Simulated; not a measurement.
# Calculated records

```xyz
4
Lattice="2.253 1.301 3.737 -2.253 1.301 3.737 0.000 -2.601 3.737" Properties=species:S:1:pos:R:3 pbc="T T T" subject="MgGaMo2, from a guessed structure to a relaxed one" method="DFT, PBE, plane-wave PAW, files of the set soft_1, scalar-relativistic, no spin, cell and ions relaxed at zero pressure; PAW set soft_1" program="unnamed code" settings="cutoff 420 eV, 8×8×8 k-mesh, Fermi-Dirac occupations, smearing width 0.05 eV, PAW set soft 1" cost="1 run, 92 s in all on 4 threads of Arm Neoverse V2, shared host (the runs of this entry)" notes="The runs have no spin, and magnetism wasn’t tested." space_group_relaxed="R-3m" conventional_cell="a = 4.505, b = 4.505, c = 11.212 Å; α = 90.0°, β = 90.0°, γ = 120.0°" volume_per_atom="16.42 Å³ (guess 24.60)"
Mo    0.000    0.000    7.453
Mo    0.000    0.000    2.343
Ga    0.000    0.000    4.898
Mg    0.000    0.000   10.504
```

[Logs are printed without paths, hosts, clocks, repeated set-up lines and the standing remarks that a program may print on its own settings, such as how far it seeks lower states.]

[Hosts, paths, dates, database ids (printed as entryN), source tags and the programs' standing remarks are cut or masked in the printed files.]
